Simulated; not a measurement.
# AsAu3 (model cell, started as BiF3 type): phonon inputs changed

Which inputs matter for the phonons of AsAu3 (model cell, started as BiF3 type), and which break the run?

Method: DFT PBEsol, scalar-relativistic, plane waves, norm-conserving pseudopotentials.

The structure was built from a prototype and need not be the compound's stable phase.

## Step 1: Set-up

It takes space group Fm-3m (No. 225, cubic). Conventional cell: a = 6.547 Å, b = 6.547 Å, c = 6.547 Å, α = 90.00°, β = 90.00°, γ = 90.00°. Nearest to As lie 14 Au at 2.83 to 3.27 Å. Nearest to Au lie 4 Au at 2.83 Å and 4 As at 2.83 Å. Au has 8 Au at 2.83 Å and 6 As at 3.27 Å nearest. Farther neighbours are not listed.

## Step 2: Modes at Γ

The cell comes from relaxations at this level that are not shown. The zone centre is the only wavevector solved here; it holds the modes that light can see, as far as symmetry allows. No field response is asked, since the mesh shows no gap.

Input file input.yaml:

```yaml
crystal:
  lattice:
    - [0.0, 3.2734742778, 3.2734742778]
    - [3.2734742778, 0.0, 3.2734742778]
    - [3.2734742778, 3.2734742778, 0.0]
  atoms:
    - { symbol: As, position: [0.0, 0.0, 0.0] }
    - { symbol: Au, position: [0.25, 0.25, 0.25] }
    - { symbol: Au, position: [0.75, 0.75, 0.75] }
    - { symbol: Au, position: [0.5, 0.5, 0.5] }
kpoints:
  mp_grid: { grid: [10, 10, 10] }
hamiltonian:
  xc: pbesol
  pseudopotentials: { kind: nc }
scf:
  occupations: { method: methfessel_paxton, width: 0.15 }
output:
  eigenvalues: true
phonons:
  method: dfpt
```

Command:

```
> dft run input.yaml --threads 4 --pin off --max-ram 7168MiB --backend cpu --events-out ev --progress --plain --runs-dir out
```

Numbers of over 12 decimals in the logs are rounded to 6 here.

The program printed:

```text
zone centre: on kpoints.mp_grid the ground state, and the responses unless they are solved on pairs of k-points, stand on 102 of the mesh's 1000 k-points, reduced under 8 symmetry operations, with k and −k counted as one. Each operation leaves every solved displacement unchanged or reverses it
Engine: dft, aarch64-unknown-linux-gnu
Pseudopotentials: kind: nc
Pseudopotential: As, nc, valence charge 15, recommended cutoff 1142.878222 eV (normal), As.nc.paw (PseudoDojo's, or run here from an input of PseudoDojo's: the run reads no file of this project's for it)
Pseudopotential: Au, nc, valence charge 19, recommended cutoff 1034.032677 eV (normal), Au.nc.paw (PseudoDojo's, or run here from an input of PseudoDojo's: the run reads no file of this project's for it)
Functional definition: PBEsol
  exchange = pbesol_x
  correlation = pbesol_c
Crystal: 4 atoms, lattice volume = 70.155 Å³
Basis set: ecut = 1142.878222 eV, 6183 PW (Γ), exchange–correlation on 108×108×108 points (8 copies of the dense FFT grid, shifted against one another)
Bands: 44, of which v1, the nominal top of the filled ones, is band 36 counted from 1 (35 counted from 0)
Symmetry: 48 space group operations
k-points: 102 of 1000 (irreducible under 8 space group operations, time reversal used)
Non-local potential: As, projectors of the file, l = 0: 2, l = 1: 2, l = 2: 2
Non-local potential: Au, projectors of the file, l = 0: 2, l = 1: 2, l = 2: 2, l = 3: 1
Initial density: superposition of atomic densities (chi_scale 0.1, normalization cell, long waves kept (reshape's long-wave potential 0.00 eV rms))
Initial wavefunctions: pseudopotential atomic-orbital guess
Functional: x = pbesol(κ = 0.804, μ = 0.123457), c = pbesol(β = 0.046)
SCF iter   1: F=—  HF=-14919.099986 eV  |F-HF|=—  |Δ(HF+E_count)|=         —  Δρ=1.04e-1  dr2=1.15e1  ethr=3.10e-3  ⟨swp⟩=9.3  Hψ=19716  notcnv=0  defer=17
preconditioner: auto → Kerker (q_TF=auto, 2.740 Å⁻¹)  [metal: Δε(μ)=0.032 eV  Ē_g=9.319 eV  σ=0.150 eV  W_gap=0.17  n_scr=26 (ndim 8)  ℏωp=27.3 eV  f_vac=0.000  D(μ)=2.89/eV (n_scr^D=26)]
SCF iter   2: F=—  HF=-14916.614475 eV  |F-HF|=—  |Δ(HF+E_count)|=    2.49e0  S|Δr|=    0.00e0  Δρ=3.18e-2  dr2=1.07e0  ethr=3.10e-3  ⟨swp⟩=3.0  Hψ=8023  notcnv=0  defer=261
SCF iter   3: F=—  HF=-14916.369157 eV  |F-HF|=—  |Δ(HF+E_count)|=   2.45e-1  S|Δr|=    0.00e0  Δρ=1.08e-2  dr2=6.20e-2  ethr=1.48e-3  ⟨swp⟩=2.3  Hψ=5857  notcnv=0  defer=261
SCF iter   4: F=—  HF=-14916.361210 eV  |F-HF|=—  |Δ(HF+E_count)|=   7.95e-3  S|Δr|=    0.00e0  Δρ=2.21e-3  dr2=2.44e-3  ethr=8.62e-5  ⟨swp⟩=2.0  Hψ=5950  notcnv=0  defer=261
SCF iter   5: F=—  HF=-14916.361126 eV  |F-HF|=—  |Δ(HF+E_count)|=   8.39e-5  S|Δr|=    0.00e0  Δρ=4.39e-4  dr2=1.47e-4  ethr=3.39e-6  ⟨swp⟩=2.0  Hψ=6246  notcnv=0  defer=261
SCF iter   6: F=—  HF=-14916.361116 eV  |F-HF|=—  |Δ(HF+E_count)|=   1.02e-5  S|Δr|=    0.00e0  Δρ=1.88e-4  dr2=2.24e-5  ethr=2.04e-7  ⟨swp⟩=2.4  Hψ=7968  notcnv=0  defer=261
SCF iter   7: F=—  HF=-14916.361120 eV  |F-HF|=—  |Δ(HF+E_count)|=   3.66e-6  S|Δr|=    0.00e0  Δρ=3.98e-5  dr2=1.02e-6  ethr=3.12e-8  ⟨swp⟩=2.1  Hψ=6956  notcnv=0  defer=261
SCF iter   8: F=—  HF=-14916.360924 eV  |F-HF|=—  |Δ(HF+E_count)|=   1.95e-4  S|Δr|=    0.00e0  Δρ=6.04e-6  dr2=1.83e-8  ethr=1.42e-9  ⟨swp⟩=2.0  Hψ=6874  notcnv=0  defer=261
SCF iter   9: F=—  HF=-14916.360924 eV  |F-HF|=—  |Δ(HF+E_count)|=  7.39e-10  S|Δr|=    0.00e0  Δρ=1.27e-6  dr2=8.97e-10  ethr=2.54e-11  ⟨swp⟩=2.2  Hψ=7503  notcnv=0  defer=261
SCF iter  10: F=—  HF=-14916.360924 eV  |F-HF|=—  |Δ(HF+E_count)|=  2.18e-10  S|Δr|=    0.00e0  Δρ=2.74e-7  dr2=4.45e-11  ethr=1.25e-12  ⟨swp⟩=2.1  Hψ=7492  notcnv=0  defer=261
SCF iter  11: F=-14916.360924 eV  HF=-14916.360924 eV  |F-HF|=1.82e-12  |Δ(HF+E_count)|=  1.46e-11  S|Δr|=    0.00e0  Δρ=4.25e-8  dr2=1.13e-12  ethr=1.00e-12  ⟨swp⟩=17.9  Hψ=32852  notcnv=0
SCF 1 converged in 11 iterations: F = -14916.360924 eV  dr2 = 1.13e-12
DFPT response loops at Γ: preconditioner auto → Kerker (q_TF=auto, 2.740 Å⁻¹) (partly filled bands, converged f_vac=0.000); β = 1.00, the filter's whole step (`scf.mixing.beta` (0.50) is not read by the response loops under this deck's `scf.mixing.preconditioner`; to damp them name `kerker` or `kerker_dos`, under which they read `scf.mixing.beta`, and type it under 1.00, their step now; both keys bind the ground state too); Broyden in place of MSR1
SCF converged after 11 iterations
Stability not checked: this state was not tested for a lower state beside it, because cold or Methfessel-Paxton smearing, or corrected tetrahedra, fill the levels in a way that the test cannot read (fill_not_monotonic; see scf.lower_state_search)
Free energy (F): -14916.360924 eV
Harris-Foulkes:  -14916.360924 eV  (|F-HF|=1.82e-12)
Internal energy: -14916.366885 eV  (E = F + TS)
E sigma→0 (E₀):  -14916.362414 eV
Entropy (-TS):   0.005960 eV (1.490 meV/atom)
Fermi energy:    18.742472 eV
--- Per-component energies (eV) ---
  E_band       = -869.727436
  E_kinetic    = 5543.699437
  E_local      = -9007.575282  (includes V_loc(G=0)·N_el)
  E_nonlocal   = -1228.093905
  E_hartree    = 2888.526215
  E_xc         = -2690.708162
  E_vxc        = -1954.810155  (∫ρ·V_xc dr)
  E_ewald      = -10422.215187
  E_smearing   = 0.005960  (= −TS)
  E_closure    = -0.000000  (closes the sum)
  Σ components = -14916.360924   (vs F -14916.360924, Δ=0.00e0)
--- Band table (eV; the first three rows and the last of 102) ---
  k-point 0: bands = [... 32 lower, 15.6260, 15.6260, 19.1535, 19.1535, 19.1535, 21.0066, 22.8649, 22.8649, ... 4 higher]
  k-point 1: bands = [... 32 lower, 15.6892, 15.6892, 19.1714, 19.1714, 19.1931, 20.5554, 22.6357, 22.7428, ... 4 higher]
  k-point 2: bands = [... 32 lower, 15.7233, 15.7233, 18.6864, 19.2123, 19.2123, 20.0399, 22.4187, 22.4419, ... 4 higher]
  k-point 101: bands = [... 32 lower, 15.5585, 16.0100, 16.0222, 16.2242, 20.2053, 21.4193, 22.1597, 22.3993, ... 4 higher]
--- Phonons (Γ-DFPT): 3 representative perturbations + reference, on 102 of 1000 k-points (Σ response iterations 11) ---
  k mesh reduced under 8 symmetry operations, with k and −k counted as one. Each operation leaves every solved displacement unchanged or reverses it
  ASR residual: 1.201e-4 → 0.000e0 eV/Å²; symmetrization residual: 1.343e-4 eV/Å²
  ASR residual per site (eV/Å²): 1.20e-4 9.92e-5 9.92e-5 9.31e-5
  Γ frequencies (cm⁻¹): -64.42 -64.42 -64.42 0.00 0.00 0.00 82.90 82.90 82.90 108.35 108.35 108.35
  non-analytic LO–TO correction: not included (Born effective charges unavailable; polar crystals: no LO–TO splitting at Γ)
```

Wall time 3.3 min (4 threads of Arm Neoverse V2, shared host); peak memory 3.2 GiB.

This step gave:

```yaml
volume_per_atom: 17.54 Å³
gap_on_the_k_mesh: 0 eV
sum_rule_residual_before_enforcement: 1.20e-4 eV/Å²
point_group: m-3m
highest_optical_mode_at_the_zone_centre_no_lo_to_term: 108.3 cm⁻¹
lowest_optical_zone_centre_mode: -64.42 cm⁻¹
```

Patterns of degenerate modes are one choice out of their space. The modes at Γ (shares of kinetic energy by element, %) (negative means imaginary):

| mode | frequency (cm⁻¹) | symmetry | As % | Au % |
| --- | --- | --- | --- | --- |
| 1 | -64.4 | T1u | 89 | 11 |
| 2 | -64.4 | T1u | 89 | 11 |
| 3 | -64.4 | T1u | 89 | 11 |
| 4 | 0.0 | acoustic | 11 | 89 |
| 5 | 0.0 | acoustic | 11 | 89 |
| 6 | 0.0 | acoustic | 11 | 89 |
| 7 | 82.9 | T2g | 0 | 100 |
| 8 | 82.9 | T2g | 0 | 100 |
| 9 | 82.9 | T2g | 0 | 100 |
| 10 | 108.3 | T1u | 0 | 100 |
| 11 | 108.3 | T1u | 0 | 100 |
| 12 | 108.3 | T1u | 0 | 100 |

Displacements in mode 2 (-64.4 cm⁻¹), the largest set to 1:
```
As1  0.00  0.98  1.00
Au2  0.00 -0.12 -0.12
Au3  0.00 -0.12 -0.12
Au4  0.00 -0.13 -0.14
```

Displacements in mode 10 (108.3 cm⁻¹), the largest set to 1:
```
As1  0.00  0.03  0.01
Au2  0.00 -0.51 -0.22
Au3  0.00 -0.51 -0.22
Au4  0.00  1.00  0.44
```

Before it was imposed, the acoustic sum rule was missed by 1.2e-4 eV/Å². Small misses are needed for a sound result but don't prove that mesh and cutoff are converged. The lowest optical mode is imaginary, 64.4i cm⁻¹, so the energy falls along it.

## Step 3: Test: field response on

The change under test: field response on. The response to a static field needs a gap. Against the base run the input also has a cap on SCF iterations.

Changes to input.yaml since step 2:

```diff
@@ -17,2 +17,3 @@
   occupations: { method: methfessel_paxton, width: 0.15 }
+  max_iter: 50
 output:
@@ -21 +22,3 @@
   method: dfpt
+  dielectric: true
+  rigid_motions: translations
```

The program printed:

```text
[... 7 set-up lines as in the run before ...]
Crystal: 4 atoms, lattice volume = 70.155 Å³
Basis set: ecut = 1142.878222 eV, 6183 PW (Γ), exchange–correlation on 108×108×108 points (8 copies of the dense FFT grid, shifted against one another)
Bands: 44, of which v1, the nominal top of the filled ones, is band 36 counted from 1 (35 counted from 0)
[... 1 set-up line as in the run before ...]
k-points: 171 of 1000 (irreducible under 4 space group operations, time reversal used)
[... 5 set-up lines as in the run before ...]
SCF iter   1: F=—  HF=-14919.099854 eV  |F-HF|=—  |Δ(HF+E_count)|=         —  Δρ=1.04e-1  dr2=1.15e1  ethr=3.10e-3  ⟨swp⟩=9.4  Hψ=33151  notcnv=0  defer=28
preconditioner: auto → Kerker (q_TF=auto, 2.740 Å⁻¹)  [metal: Δε(μ)=0.032 eV  Ē_g=9.319 eV  σ=0.150 eV  W_gap=0.17  n_scr=26 (ndim 8)  ℏωp=27.3 eV  f_vac=0.000  D(μ)=2.89/eV (n_scr^D=26)]
SCF iter   2: F=—  HF=-14916.614469 eV  |F-HF|=—  |Δ(HF+E_count)|=    2.49e0  S|Δr|=    0.00e0  Δρ=3.18e-2  dr2=1.07e0  ethr=3.10e-3  ⟨swp⟩=3.0  Hψ=13441  notcnv=0  defer=436
SCF iter   3: F=—  HF=-14916.369130 eV  |F-HF|=—  |Δ(HF+E_count)|=   2.45e-1  S|Δr|=    0.00e0  Δρ=1.08e-2  dr2=6.20e-2  ethr=1.48e-3  ⟨swp⟩=2.4  Hψ=9815  notcnv=0  defer=436
SCF iter   4: F=—  HF=-14916.361220 eV  |F-HF|=—  |Δ(HF+E_count)|=   7.91e-3  S|Δr|=    0.00e0  Δρ=2.21e-3  dr2=2.45e-3  ethr=8.61e-5  ⟨swp⟩=2.0  Hψ=9998  notcnv=0  defer=436
SCF iter   5: F=—  HF=-14916.361159 eV  |F-HF|=—  |Δ(HF+E_count)|=   6.14e-5  S|Δr|=    0.00e0  Δρ=4.42e-4  dr2=1.49e-4  ethr=3.40e-6  ⟨swp⟩=2.0  Hψ=10516  notcnv=0  defer=436
SCF iter   6: F=—  HF=-14916.361113 eV  |F-HF|=—  |Δ(HF+E_count)|=   4.62e-5  S|Δr|=    0.00e0  Δρ=1.89e-4  dr2=2.27e-5  ethr=2.06e-7  ⟨swp⟩=2.5  Hψ=13570  notcnv=0  defer=436
SCF iter   7: F=—  HF=-14916.361106 eV  |F-HF|=—  |Δ(HF+E_count)|=   7.02e-6  S|Δr|=    0.00e0  Δρ=3.96e-5  dr2=1.02e-6  ethr=3.16e-8  ⟨swp⟩=2.0  Hψ=11237  notcnv=0  defer=436
SCF iter   8: F=—  HF=-14916.360924 eV  |F-HF|=—  |Δ(HF+E_count)|=   1.81e-4  S|Δr|=    0.00e0  Δρ=6.02e-6  dr2=1.77e-8  ethr=1.41e-9  ⟨swp⟩=2.0  Hψ=12172  notcnv=0  defer=436
SCF iter   9: F=—  HF=-14916.360924 eV  |F-HF|=—  |Δ(HF+E_count)|=  4.18e-10  S|Δr|=    0.00e0  Δρ=1.24e-6  dr2=9.09e-10  ethr=2.46e-11  ⟨swp⟩=2.2  Hψ=12308  notcnv=0  defer=436
SCF iter  10: F=-14916.360924 eV  HF=-14916.360924 eV  |F-HF|=2.73e-11  |Δ(HF+E_count)|=  2.40e-10  S|Δr|=    0.00e0  Δρ=2.55e-7  dr2=3.76e-11  ethr=1.00e-12  ⟨swp⟩=19.1  Hψ=61904  notcnv=0
SCF 1 converged in 10 iterations: F = -14916.360924 eV  dr2 = 3.76e-11
Step failed. What follows is not a result of the run: it is the report of the last solve that finished, which converged after 10 SCF iterations.
Free energy (F): -14916.360924 eV
Harris-Foulkes:  -14916.360924 eV  (|F-HF|=2.73e-11)
Internal energy: -14916.366885 eV  (E = F + TS)
E sigma→0 (E₀):  -14916.362414 eV
Entropy (-TS):   0.005960 eV (1.490 meV/atom)
Fermi energy:    18.742471 eV
--- Per-component energies (eV) ---
  E_band       = -869.727631
  E_kinetic    = 5543.699670
  E_local      = -9007.575738  (includes V_loc(G=0)·N_el)
  E_nonlocal   = -1228.093899
  E_hartree    = 2888.526477
  E_xc         = -2690.708207
  E_vxc        = -1954.810207  (∫ρ·V_xc dr)
  E_ewald      = -10422.215187
  E_smearing   = 0.005960  (= −TS)
  E_closure    = -0.000000  (closes the sum)
  Σ components = -14916.360924   (vs F -14916.360924, Δ=0.00e0)
--- Band table (eV; the first three rows and the last of 171) ---
  k-point 0: bands = [... 32 lower, 15.6260, 15.6260, 19.1535, 19.1535, 19.1535, 21.0066, 22.8649, 22.8649, ... 4 higher]
  k-point 1: bands = [... 32 lower, 15.6892, 15.6892, 19.1714, 19.1714, 19.1931, 20.5554, 22.6357, 22.7428, ... 4 higher]
  k-point 2: bands = [... 32 lower, 15.7232, 15.7232, 18.6864, 19.2123, 19.2123, 20.0398, 22.4187, 22.4419, ... 4 higher]
  k-point 170: bands = [... 32 lower, 15.5637, 16.0653, 16.1465, 16.4159, 20.3694, 21.1660, 22.1305, 22.4894, ... 4 higher]
End of that report.
Error: Γ-DFPT ε∞ and Z* are undefined for a ground state with partly filled bands, as here, since free carriers in a crystal screen a static homogeneous field. In a gapped crystal the cause is smearing tails, as with the default Fermi–Dirac width of 0.1 eV at gaps under some 2 eV. If the crystal has a gap, set `scf.occupations.method: fixed`, or, in a phonon run without `phonons.dynamical_quadrupoles`, leave `phonons [...]
```

The job ended after 40 s (4 threads; peak memory 1.4 GiB).

The run ended with an error after its SCF cycle had converged; no result of it is taken.

The fault put into the input: a field response asked of a metal.

## Step 4: What came out

| Property | Result |
| --- | --- |
| highest optical mode at the zone centre (no LO-TO term), base | 108 cm⁻¹ |
| lowest optical zone-centre mode, base | -64.4 cm⁻¹ |

**Reading.** With field response on the run ended with an error: a field response asked of a metal. The base run itself has imaginary modes: it ran to its end, but the structure is not a minimum. With no gap, or one that is small against the smearing, the frequencies hang on the k mesh and the smearing, most of all near Kohn anomalies. Spin-orbit coupling is left out, which can matter for the heavy elements here. The starting cell was built on a prototype and not taken from a measurement, so the phase need not exist. These are harmonic frequencies at zero temperature: anharmonic shifts, linewidths and thermal expansion are left out.

[Logs are printed without paths, hosts, clocks, repeated set-up lines and the standing remarks that a program may print on its own settings, such as how far it seeks lower states.]

[Hosts, paths, dates, database ids (printed as entryN), source tags and the programs' standing remarks are cut or masked in the printed files.]
